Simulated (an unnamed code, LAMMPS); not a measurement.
# A ladder of settings on ionic liquid triethylsulfonium BF4- at 350 K (81 atoms), part 2 of 3

Aim: see how far forces, energy, pressure and gap of ionic liquid triethylsulfonium BF4- at 350 K (81 atoms) move when the settings change, and what each change costs. A setting counts as converged where the r.m.s. difference of forces stays under 1 % of the r.m.s. force.

unnamed code; Kohn-Sham DFT, PBE+D4, PAW (set soft_2), plane waves.

The cell: 18 C, 3 S, 45 H, 3 B and 12 F. The network of contacts between molecules at the start is that of the classical potential that made the cell. The density was typed from a rule of thumb and may lie off the real one at this temperature. Only the Γ point is sampled in the main run, in a cell whose shortest periodic width is 9 Å.

So far. Step 4 (K-mesh 2×2×2): Forces differ from the reference by 5.8 meV/Å r.m.s., 0.57 % of their size, within a tolerance of 1 %; the energy by -0.16 meV/atom and the gap by -0.012 eV. It took 36 s and 9 cycles; the reference's time can't be set against it, since the two runs asked for unlike analyses.

## 5. Charge +1 (smearing 0.025 eV, spin polarised)

One electron is taken out with the atoms held, which probes the frontier levels; spin is allowed. Besides, the occupations change to fermi-dirac smearing of 0.025 eV.

input.yaml reads:

```yaml
crystal:
  lattice:
    - [9.46121, 0.0, 0.0]
    - [0.0, 9.46121, 0.0]
    - [0.0, 0.0, 9.46121]
  atoms:
    [... the 81 atom lines of step 3 ...]
total_charge: 1
kpoints:
  mp_grid: { grid: [1, 1, 1] }
hamiltonian:
  xc: pbe
  dispersion: d4
scf:
  occupations: { method: fermi_dirac, width: 0.025 }
  lower_state_search: "off"
output:
  forces: true
  stress: true
  populations: true
  dos:
    method: { smearing: { sigma: 0.08 } }
    de: 0.1
    projected: { site_lists: { B: [B], C: [C], F: [F], H: [H], S: [S] } }
  eigenvalues: true
  write_density: true
  write_potential: true
  volumetric_format: npy
magnetization:
  spin_polarized: true
```

The run is started by

```bash
$ dft run input.yaml --threads 4 --pin off --max-ram 8192MiB --backend cpu --events-out ev --progress --plain --runs-dir out
```

Numbers of over 12 decimals in the logs are rounded to 6 here.

Log:

```text
[...]
Crystal: 81 atoms, lattice volume = 846.915 Å³
Basis set: ecut = 420 eV, 16519 PW (Γ), exchange–correlation on 128×128×128 points (8 copies of the dense FFT grid, shifted against one another)
Bands: 195, of which v1, the nominal top of the filled ones, is band 114 counted from 1 (113 counted from 0)
Symmetry: 1 space group operations
[...]
k-points: 1
[...]
SCF iter   1: F=—  HF=-18186.922763 eV  |F-HF|=—  |Δ(HF+E_count)|=         —  Δρ=6.49e-2 (↑6.49e-2 ↓6.49e-2)  dr2=1.88e2  dr2_m=0.00e0  M=0.000 μB ∫|m|=0.000 μB  β_m=0.30  ethr=3.10e-3  ⟨swp⟩=6.0  Hψ=913  notcnv=0  defer=34
[...]
spin=Collinear: Resta preconditioning applied to the charge; magnetization (m = ρ↑ − ρ↓) channel mixes plain (no charge-response kernel on spin).
SCF iter   2: F=—  HF=-18145.344995 eV  |F-HF|=—  |Δ(HF+E_count)|=    4.16e1  Δρ=3.94e-2 (↑3.94e-2 ↓3.94e-2)  dr2=6.21e1  dr2_m=0.00e0  M=0.000 μB ∫|m|=0.000 μB  β_m=0.45  ethr=3.10e-3  ⟨swp⟩=3.0  Hψ=351  notcnv=0  defer=75
SCF iter   3: F=—  HF=-18131.451565 eV  |F-HF|=—  |Δ(HF+E_count)|=    1.39e1  Δρ=3.05e-2 (↑3.05e-2 ↓3.05e-2)  dr2=2.66e1  dr2_m=0.00e0  M=0.000 μB ∫|m|=0.000 μB  β_m=0.40  ethr=3.10e-3  ⟨swp⟩=3.0  Hψ=353  notcnv=0  defer=75
[...]
SCF iter  39: F=-18124.284529 eV  HF=-18124.284529 eV  |F-HF|=3.49e-9  |Δ(HF+E_count)|=  4.37e-11  Δρ=6.66e-7 (↑1.42e-7 ↓6.66e-7)  dr2=4.27e-9  dr2_m=1.04e-9  M=0.996 μB ∫|m|=1.066 μB  β_m=0.41  ethr=4.10e-12  ⟨swp⟩=5.0  Hψ=1352  notcnv=0
SCF iter  40: F=-18124.284529 eV  HF=-18124.284529 eV  |F-HF|=2.69e-9  |Δ(HF+E_count)|=  6.55e-11  Δρ=5.83e-7 (↑7.87e-8 ↓5.83e-7)  dr2=3.23e-9  dr2_m=7.24e-10  M=0.996 μB ∫|m|=1.066 μB  ethr=1.88e-12  ⟨swp⟩=5.0  Hψ=1262  notcnv=0
SCF 1 converged in 40 iterations: F = -18124.284529 eV  dr2 = 3.23e-9
[...]
SCF converged after 40 iterations
Magnetization: 0.9961 μB (113.9980 up, 113.0020 down)
Absolute magnetization: 1.0665 μB (∫|ρ↑−ρ↓|, with the PAW one-centre terms)
[...]
Per-site moments (μB) at R_I (Å): [(0.00234257, 0.450730), (0.00100647, 0.433238), (0.00131793, 0.749147), (0.000189651, 0.447399), (3.17196639961085e-6, 0.431925), [...]
Free energy (F): -18124.284529 eV
[...]
Internal energy: -18124.236149 eV  (E = F + TS)
E sigma→0 (E₀):  -18124.260339 eV
Entropy (-TS):   -0.048380 eV (-0.597 meV/atom)
Fermi energy:    -2.322136 eV
[...]
Σ components = -18124.284529   (vs F -18124.284529, Δ=0.00e0)
--- Forces (eV/Å), atoms counted from 1 ---
  atom   1  C     -0.97799684     0.58161982    -1.40492882
  atom   2  C      0.34067555     2.01734605     3.33177651
  atom   3  S     -0.81617700     0.59952053    -1.53565049
  atom   4  C      1.49581923    -0.89912283     0.11844515
[...]
atom  81  F     -0.89041817     0.37277861    -1.33463572
  max |Σ_I F_I| component: 5.16e-5 eV/Å
--- Stress (GPa, compression-positive) ---
        3.484368       0.783534       0.796748
        0.783533       1.129904       0.720680
        0.796746       0.720677       0.996800
  P = ⅓ Tr σ = 1.8704 GPa (18.704 kbar)
--- Band table (eV) ---
[...]
--- Löwdin populations: 81 sites ---
  site symbol       q [e]    m [muB]
     0      C      4.4325     0.0113
     1      C      4.3473     0.0041
     2      S      5.2349     0.0030
[...]
80      F      7.2705     0.1992
  spilling = 0.011390 (of n_electrons = 227.000000)
```

Wall time 23 s (4 threads of Arm Neoverse V2, shared host); peak memory 1.2 GiB.

The program notes that spin was on with no starting moments.

Keys that differ from the reference: magnetization.spin_polarized = true, scf.lower_state_search = "off", scf.occupations.method = "fermi_dirac", scf.occupations.width = 0.025 and total_charge = 1.

Forces differ from the reference by 167 meV/Å r.m.s., 16 % of their size. It took 3.6 times the reference's time (shared host, so rough). The charged cell sits on a uniform background, and 4 levels, counted over both spins, are partly filled, with a moment of 1.00 μB; smearing, self-interaction or a start without moments can each leave the charge so.

Numbers from this run:

| Property | Result |
| --- | --- |
| free energy | -18124.2845 eV |
| free energy per atom | -223.7566 eV/atom |
| SCF cycles | 40 |
| pressure | 1.87 GPa |
| r.m.s. force component | 0.9764 eV/Å |
| longest force | 4.485 eV/Å |
| Fermi energy | -2.322 eV |
| levels partly filled by over 2 per cent | 4 |
| total moment | 0.9961 μB |
| absolute moment | 1.066 μB |
| spilling of the projection | 0.01139 |

Length of the force by element:

```csv
element,coordination,atoms,mean length of the force (eV/Å),spread,least,most
B,all,3,1.65,0.847,0.532,2.58
C,all,18,2.02,1.15,0.202,4.48
F,all,12,1.37,0.522,0.508,2.26
H,all,45,1.13,0.782,0.184,3.67
S,all,3,2.04,0.49,1.57,2.71
```

Löwdin charges by element (they lack the spilled electrons, 0.032 e an atom on average):

```csv
element,coordination,atoms,mean charge (e),spread,least,most
B,all,3,0.902,0.0103,0.893,0.916
C,all,18,-0.385,0.0644,-0.472,-0.301
F,all,12,-0.329,0.027,-0.362,-0.271
H,all,45,0.212,0.0202,0.169,0.257
S,all,3,0.742,0.029,0.701,0.765
```

Magnetic moments by element:

```csv
element,coordination,atoms,mean moment (μB),spread,least,most
B,all,3,-0.002,7.0e-4,-0.003,-0.0015
C,all,18,4.0e-4,6.0e-4,0,0.0023
F,all,12,0.0601,0.0409,0.0108,0.151
H,all,45,3.0e-4,5.0e-4,0,0.0024
S,all,3,0.0015,0.001,4.0e-4,0.0029
```

States in the cell by windows of 1 eV, zero at the Fermi level; the larger projections on atomic orbitals stand beside the total:

```csv
from (eV),to (eV),total up,total down,F p,C p,H s,S p
-10,-9,0.0,0.0,0.0,0.0,0.0,0.0
-9,-8,5.8,5.7,0.0,2.2,3.8,0.6
-8,-7,3.2,3.3,0.0,1.6,2.0,0.4
-7,-6,0.0,0.0,0.0,0.0,0.0,0.0
-6,-5,4.7,4.7,4.7,2.0,0.7,0.6
-5,-4,16.3,15.3,9.9,12.1,4.4,2.3
-4,-3,7.2,8.1,4.8,6.1,2.5,0.4
-3,-2,13.3,11.9,4.3,13.7,4.8,1.5
-2,-1,21.1,21.2,20.6,11.9,6.8,2.3
-1,0,18.5,18.7,21.5,7.9,5.2,2.1
0,1,0.0,1.1,1.0,0.0,0.0,0.0
1,5,0.0,0.0,0.0,0.0,0.0,0.0
```

The curve was stored every 0.10 eV, coarse against its broadening of 0.08 eV, so these counts are rough.

Between -23 and -10 eV lie 48 more states.

The levels nearest the highest filled one (over half full), pooled over k-points and spins:

```csv
level less the highest filled one (eV),occupation
-0.158,0.998
-0.134,0.995
-0.0945,0.979
-0.0377,0.827
-0.0186,0.69
0,0.513
5.11,0
5.11,0
5.45,0
5.45,0
5.64,0
5.65,0
```

Spin density in the bc plane at fractional x = 0.066, with atoms of S and C and H and F within 0.2 Å of it.

Values in e/Å³, 13 rows by 16 columns, each cell a mean:
```
0.00 0.00 0.00 0.00 0.00 0.00 0.00 0.00 0.00 0.00 0.00 0.00 0.00 0.00 0.00 0.00
0.00 0.00 0.00 0.00 0.00 0.00 0.00 0.00 0.00 0.00 0.00 0.00 0.00 0.00 0.00 0.00
0.00 0.00 0.00 0.00 0.00 0.00 0.00 0.00 0.00 0.01 0.09 0.02 0.00 0.00 0.00 0.00
0.00 0.00 0.00 0.00 0.00 0.00 0.00 0.00 0.00 0.00 0.09 0.12 0.01 0.00 0.00 0.00
0.00 0.00 0.00 0.00 0.00 0.00 0.00 0.00 0.00 0.00 0.01 0.01 0.00 0.00 0.00 0.00
0.00 0.00 0.00 0.00 0.00 0.00 0.00 0.00 0.00 0.00 0.00 0.00 0.00 0.00 0.00 0.00
0.00 0.00 0.00 0.00 0.00 0.00 0.00 0.00 0.00 0.00 0.00 0.00 0.00 0.00 0.00 0.00
0.00 0.00 0.00 0.00 0.00 0.00 0.00 0.00 0.00 0.00 0.00 0.00 0.00 0.00 0.00 0.00
0.00 0.00 0.00 0.00 0.00 0.00 0.00 0.00 0.00 0.00 0.00 0.00 0.00 0.00 0.00 0.00
0.00 0.00 0.00 0.00 0.00 0.00 0.00 0.00 0.00 0.00 0.00 0.00 0.00 0.00 0.00 0.00
0.00 0.00 0.00 0.00 0.00 0.00 0.00 0.00 0.00 0.00 0.00 0.00 0.00 0.00 0.00 0.00
0.00 0.00 0.00 0.00 0.00 0.00 0.00 0.00 0.00 0.00 0.00 0.00 0.00 0.00 0.00 0.00
0.00 0.00 0.00 0.00 0.00 0.00 0.00 0.00 0.00 0.00 0.00 0.00 0.00 0.00 0.00 0.00
```
Columns run along b (9.5 Å), rows up along c (9.5 Å). Atoms in or near the plane, at fractional coordinates: S at (0.18, 0.51), C at (0.95, 0.32), C at (0.31, 0.95), C at (0.02, 0.87), H at (0.53, 0.00), H at (0.41, 0.15), H at (0.33, 0.84), H at (0.06, 0.77), F at (0.67, 0.74).

Electrostatic potential energy in the bc plane at fractional x = 0.066, with atoms of S and C and H and F within 0.2 Å of it. With pseudopotentials it is smooth inside the atoms' cores, unlike the true potential.

Values in eV, 13 rows by 16 columns, each cell a mean:
```
-15  -9 -13  -8 -34 -43 -10  -2  -5   1   5   6   6   5   3  -2
-43 -22   0   1  -9 -27  -1   5   5   6   6   6   6   5   1 -21
-24 -23   2   3   1 -13   2   5   6   5 -17 -13   6   5   3  -4
 -3  -8   2   3   4   4   5   5   6   1 -35 -31   4   6   5   4
  4   2   0  -1   2   4   4   5   5   5   2   3   6   6   5   4
  3  -6 -30 -30  -7   2   3   3   5   6   6   6   6   5   5   4
  2 -12 -37 -38 -11   0   3   4   5   5   5   5   5   4   3   3
 -2  -9 -11  -9   0   2   3   4   5   5   4   4   4  -1  -8  -5
-15 -12  -3   2   3   3   3   4   5   5   5   5   5   2 -23 -41
 -4   1   1   2   3   4   3   4   5   5   5   5   5   2 -16 -23
  3   4   3   3   4   2 -14  -3   4   5   5   5   5   3   0   2
  3   1  -2   0   2   1 -23 -20   1   4   5   5   5   5   4   4
  1  -9 -24 -11  -9 -14 -30 -37 -20  -2   5   5   5   5   4   3
```
Columns run along b (9.5 Å; values clipped at the 3rd and 97th percentile), rows up along c (9.5 Å). Atoms in or near the plane, at fractional coordinates: S at (0.18, 0.51), C at (0.95, 0.32), C at (0.31, 0.95), C at (0.02, 0.87), H at (0.53, 0.00), H at (0.41, 0.15), H at (0.33, 0.84), H at (0.06, 0.77), F at (0.67, 0.74).

## 6. Norm-conserving potentials (1320 eV)

The potentials are swapped, which tests an error that a higher cutoff doesn't remove. Both sets freeze the same number of core electrons. Besides, the cutoff goes from 420 to 1320 eV.

This step: Kohn-Sham DFT, PBE+D4, norm-conserving pseudopotentials, plane waves (unnamed code).

input.yaml, the sections that differ from step 5:

```yaml
hamiltonian:
  xc: pbe
  dispersion: d4
  pseudopotentials: { kind: nc }
scf:
  occupations: { method: fixed }
output:
  forces: true
  stress: true
  populations: intrinsic
  dos:
    method: { smearing: { sigma: 0.1 } }
    de: 0.1
    projected: { site_lists: { B: [B], C: [C], F: [F], H: [H], S: [S] } }
  eigenvalues: true
# crystal, kpoints: as in step 5
# total_charge: removed
# magnetization: removed
```

Log:

```text
[...]
Crystal: 81 atoms, lattice volume = 846.915 Å³
Basis set: ecut = 1320 eV, 92157 PW (Γ), exchange–correlation on 240×240×240 points (8 copies of the dense FFT grid, shifted against one another)
Bands: 195, of which v1, the nominal top of the filled ones, is band 114 counted from 1 (113 counted from 0)
Symmetry: 1 space group operations
[...]
k-points: 1
[...]
SCF iter   1: F=—  HF=-13074.414022 eV  |F-HF|=—  |Δ(HF+E_count)|=         —  Δρ=1.15e-1  dr2=1.26e2  ethr=3.10e-3  ⟨swp⟩=6.0  Hψ=816  notcnv=0  defer=77
[...]
SCF iter  10: F=—  HF=-13031.948267 eV  |F-HF|=—  |Δ(HF+E_count)|=   3.52e-8  Δρ=6.78e-6  dr2=3.84e-7  ethr=2.87e-9  ⟨swp⟩=2.0  Hψ=235  notcnv=0  defer=79
SCF iter  11: F=-13031.948267 eV  HF=-13031.948267 eV  |F-HF|=2.27e-8  |Δ(HF+E_count)|=   1.44e-7  Δρ=2.32e-6  dr2=4.25e-8  ethr=4.39e-11  ⟨swp⟩=25.0  Hψ=2261  notcnv=0
SCF 1 converged in 11 iterations: F = -13031.948267 eV  dr2 = 4.25e-8
SCF converged after 11 iterations
Free energy (F): -13031.948267 eV
[...]
Internal energy: -13031.948267 eV  (E = F + TS)
E sigma→0 (E₀):  -13031.948267 eV
Fermi energy:    -0.900636 eV
[...]
Σ components = -13031.948267   (vs F -13031.948267, Δ=0.00e0)
--- Forces (eV/Å), atoms counted from 1 ---
  atom   1  C     -0.98393117     0.58827750    -1.38791170
  atom   2  C      0.30079198     2.07828650     3.31665575
  atom   3  S     -0.80440855     0.66176422    -1.55080951
  atom   4  C      1.49325298    -0.87842709     0.12995603
[...]
atom  81  F     -1.13017953     0.66916325    -1.90051955
  max |Σ_I F_I| component: 6.52e-5 eV/Å
--- Stress (GPa, compression-positive) ---
        3.358678       0.785730       0.849401
        0.785730       0.600850       0.715448
        0.849401       0.715448       0.794819
  P = ⅓ Tr σ = 1.5848 GPa (15.848 kbar)
--- Band table (eV) ---
[...]
--- intrinsic populations: 81 sites ---
  site symbol       q [e]
     0      C      4.4926
     1      C      4.4010
     2      S      5.2858
[...]
80      F      7.4709
  spilling = 0.000000 (of n_electrons = 228.000000)
```

It took 28 s on 4 threads; peak memory 3.1 GiB.

Forces differ from the reference by 7.1 meV/Å r.m.s., 0.69 % of their size; the pressure by -0.030 GPa and the gap by -0.019 eV. It took 28 s and 11 cycles; the reference's time can't be set against it, since the two runs asked for unlike analyses.

## 7. Functional r2SCAN+D4 (500 eV)

The meta-GGA r2SCAN uses the kinetic energy density as well as the density and its gradient. Besides, the parameters of the dispersion term change with the functional and the cutoff goes from 420 to 500 eV.

This step: Kohn-Sham DFT, r2SCAN+D4, PAW (set soft_2), plane waves (unnamed code).

input.yaml, the sections that differ from step 6:

```yaml
hamiltonian:
  xc: r2scan
  dispersion: d4
output:
  forces: true
  stress: true
  populations: true
  dos:
    method: { smearing: { sigma: 0.15 } }
    de: 0.1
    projected: { site_lists: { B: [B], C: [C], F: [F], H: [H], S: [S] } }
  eigenvalues: true
# crystal, kpoints, scf: as in step 6
```

Log:

```text
[...]
Crystal: 81 atoms, lattice volume = 846.915 Å³
Basis set: ecut = 500 eV, 21559 PW (Γ), exchange–correlation on 288×288×288 points (64 copies of the dense FFT grid, shifted against one another)
Bands: 195, of which v1, the nominal top of the filled ones, is band 114 counted from 1 (113 counted from 0)
Symmetry: 1 space group operations
[...]
k-points: 1
[...]
SCF iter   1: F=—  HF=-18172.622630 eV  |F-HF|=—  |Δ(HF+E_count)|=         —  Δρ=7.87e-3  dr2=7.51e-1  dr2_τ=5.17e0  ethr=1.77e-3  ⟨swp⟩=5.0  Hψ=700  notcnv=0  defer=78
[...]
SCF iter   8: F=—  HF=-18171.728373 eV  |F-HF|=—  |Δ(HF+E_count)|=   3.44e-6  Δρ=9.49e-6  dr2=5.44e-7  dr2_τ=5.91e-8  ethr=1.33e-9  ⟨swp⟩=2.0  Hψ=234  notcnv=0  defer=75
SCF iter   9: F=-18171.728373 eV  HF=-18171.728373 eV  |F-HF|=7.49e-8  |Δ(HF+E_count)|=   2.41e-7  Δρ=2.49e-6  dr2=5.00e-8  dr2_τ=3.81e-9  ethr=4.39e-11  ⟨swp⟩=18.0  Hψ=1605  notcnv=0
SCF 1 converged in 9 iterations: F = -18171.728373 eV  dr2 = 5.00e-8
[...]
SCF converged after 9 iterations
Free energy (F): -18171.728373 eV
[...]
Internal energy: -18171.728373 eV  (E = F + TS)
E sigma→0 (E₀):  -18171.728373 eV
Fermi energy:    -1.442675 eV
[...]
Σ components = -18171.728373   (vs F -18171.728373, Δ=0.00e0)
--- Forces (eV/Å), atoms counted from 1 ---
  atom   1  C     -1.17936767     0.64566913    -1.39414107
  atom   2  C      0.30665365     2.29541931     3.28433721
  atom   3  S     -0.83757995     0.78110937    -1.76202219
  atom   4  C      1.40130006    -0.85318101     0.09036092
[...]
atom  81  F     -0.98558317     0.97974038    -1.60835448
  max |Σ_I F_I| component: 1.15e-4 eV/Å
--- Stress (GPa, compression-positive) ---
        1.714569       0.798435       0.872353
        0.798435      -1.123200       0.802639
        0.872355       0.802639      -0.946971
  P = ⅓ Tr σ = -0.1185 GPa (-1.185 kbar)
--- Band table (eV) ---
[...]
--- Löwdin populations: 81 sites ---
  site symbol       q [e]
     0      C      4.4393
     1      C      4.3468
     2      S      5.2530
[...]
80      F      7.4387
  spilling = 0.011680 (of n_electrons = 228.000000)
```

It took 20 s on 4 threads; peak memory 2.2 GiB.

Forces differ from the reference by 156 meV/Å r.m.s., 15 % of their size; the pressure by -1.7 GPa and the gap by +0.60 eV. It took 20 s and 9 cycles; the reference's time can't be set against it, since the two runs asked for unlike analyses.

## 8. Cutoff 500 eV

The basis is enlarged, to see how much basis error the reference still holds. It goes from 420 to 500 eV.

This step: Kohn-Sham DFT, PBE+D4, PAW (set soft_2), plane waves (unnamed code).

input.yaml, the sections that differ from step 7:

```yaml
hamiltonian:
  xc: pbe
  dispersion: d4
output:
  forces: true
  stress: true
  populations: true
  dos:
    method: { smearing: { sigma: 0.1 } }
    de: 0.1
    projected: { site_lists: { B: [B], C: [C], F: [F], H: [H], S: [S] } }
  eigenvalues: true
basis:
  ecutwfc: "500 eV"
# crystal, kpoints, scf: as in step 7
```

Log:

```text
[...]
Crystal: 81 atoms, lattice volume = 846.915 Å³
Basis set: ecut = 500 eV, 21559 PW (Γ), exchange–correlation on 144×144×144 points (8 copies of the dense FFT grid, shifted against one another)
Bands: 195, of which v1, the nominal top of the filled ones, is band 114 counted from 1 (113 counted from 0)
Symmetry: 1 space group operations
[...]
k-points: 1
[...]
SCF iter   1: F=—  HF=-18126.535305 eV  |F-HF|=—  |Δ(HF+E_count)|=         —  Δρ=4.64e-3  dr2=4.36e-1  ethr=1.77e-3  ⟨swp⟩=4.0  Hψ=699  notcnv=0  defer=77
[...]
SCF iter   8: F=—  HF=-18126.401414 eV  |F-HF|=—  |Δ(HF+E_count)|=   9.09e-7  Δρ=7.67e-6  dr2=3.71e-7  ethr=9.93e-10  ⟨swp⟩=2.0  Hψ=231  notcnv=0  defer=75
SCF iter   9: F=-18126.401414 eV  HF=-18126.401414 eV  |F-HF|=6.87e-9  |Δ(HF+E_count)|=   3.06e-8  Δρ=2.45e-6  dr2=3.85e-8  ethr=4.39e-11  ⟨swp⟩=18.0  Hψ=1554  notcnv=0
SCF 1 converged in 9 iterations: F = -18126.401414 eV  dr2 = 3.85e-8
[...]
SCF converged after 9 iterations
Free energy (F): -18126.401414 eV
[...]
Internal energy: -18126.401414 eV  (E = F + TS)
E sigma→0 (E₀):  -18126.401414 eV
Fermi energy:    -0.912593 eV
[...]
Σ components = -18126.401414   (vs F -18126.401414, Δ=0.00e0)
--- Forces (eV/Å), atoms counted from 1 ---
  atom   1  C     -0.99137550     0.59576609    -1.38673001
  atom   2  C      0.30978862     2.07783633     3.32524087
  atom   3  S     -0.80800748     0.66338966    -1.55891452
  atom   4  C      1.49397674    -0.87488572     0.13636661
[...]
atom  81  F     -1.12687865     0.67559854    -1.89298526
  max |Σ_I F_I| component: 7.65e-5 eV/Å
--- Stress (GPa, compression-positive) ---
        3.378317       0.786130       0.851147
        0.786128       0.614733       0.718666
        0.851145       0.718663       0.799202
  P = ⅓ Tr σ = 1.5974 GPa (15.974 kbar)
--- Band table (eV) ---
[...]
--- Löwdin populations: 81 sites ---
  site symbol       q [e]
     0      C      4.4449
     1      C      4.3543
     2      S      5.2490
[...]
80      F      7.4165
  spilling = 0.011645 (of n_electrons = 228.000000)
```

The job ended after 7.7 s (4 threads; peak memory 1 GiB; 29 s of CPU time).

Forces differ from the reference by 4.6 meV/Å r.m.s., 0.45 % of their size, within a tolerance of 1 %; the energy by -2.6 meV/atom.

(Continued in part 3 of 3.)

[Logs are printed without paths, hosts, clocks, repeated set-up lines and the standing remarks that a program may print on its own settings, such as how far it seeks lower states.]

[Hosts, paths, dates, database ids (printed as entryN), source tags and the programs' standing remarks are cut or masked in the printed files.]
